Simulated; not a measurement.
Records of electronic-structure calculations.

```xyz
5
Lattice="2.968 0.000 0.000 -1.484 2.571 0.000 0.000 0.000 42.506" Properties=species:S:1:pos:R:3 subject="Mg-Al-Al-Al-Mg stack of (111) layers: Migdal–Eliashberg transition temperature" method="DFT PBEsol, scalar-relativistic, plane waves, PAW; PAW set soft_1" program="unnamed code" settings_of_one_run="cutoff 420 eV, 12×12×1 k-mesh, Methfessel-Paxton occupations, smearing width 0.2 eV, 18×18×1 scattering mesh, 3×3×1 q-mesh, PAW set soft 1" cost="8 runs, 21 min in all on 4 threads of Arm Neoverse V1, shared host (the runs of this entry)" notes="In doubt: the program doubts the meshes or the phonons of the coupling sums (in some of the runs), which bears on λ, Tc and transport values. Values taken over the cell’s volume include its vacuum. The program’s warnings: eigensolver not converged and symmetry narrowed by fft grid. The structure is a hand-built model. By the run’s own test λ is not converged in the fine mesh: it moves by 4 % between the two finest. The run’s transport test calls it not converged in the mesh; ρ(300 K) moves by 8 % in the component that moves most. In 3 of the runs shown, the last among them, the self-energy step met imaginary modes and the program fell back to plain Fourier phonons, a sign of a lattice near an instability that the q mesh may not hold. μ* is a typed number, phonons are harmonic, and spin fluctuations are left out; at μ* = 0.13 McMillan’s formula turns 1 % in λ into about 8.8 % in Tc." meshes="q 3×3×1, k 12×12×1, scattering 18×18×1" coupling_constant_lambda="0.377" log_mean_phonon_energy_omega_log="18.4 meV" allen_dynes_tc_at_mu_star_0p1="0.636 K" allen_dynes_tc_at_mu_star_0p13="0.242 K" anisotropic_eliashberg_tc_at_mu_star_0p1="0.735 K" anisotropic_eliashberg_tc_at_mu_star_0p13="0.292 K"
Mg    0.000    0.000    5.502
Al    0.000    1.714    7.957
Al    1.484    0.857   10.177
Al    0.000    0.000   12.396
Mg    0.000    1.714   14.851
```

[Logs are printed without paths, hosts, clocks, repeated set-up lines and the standing remarks that a program may print on its own settings, such as how far it seeks lower states.]

[Hosts, paths, dates, database ids (printed as entryN), source tags and the programs' standing remarks are cut or masked in the printed files.]
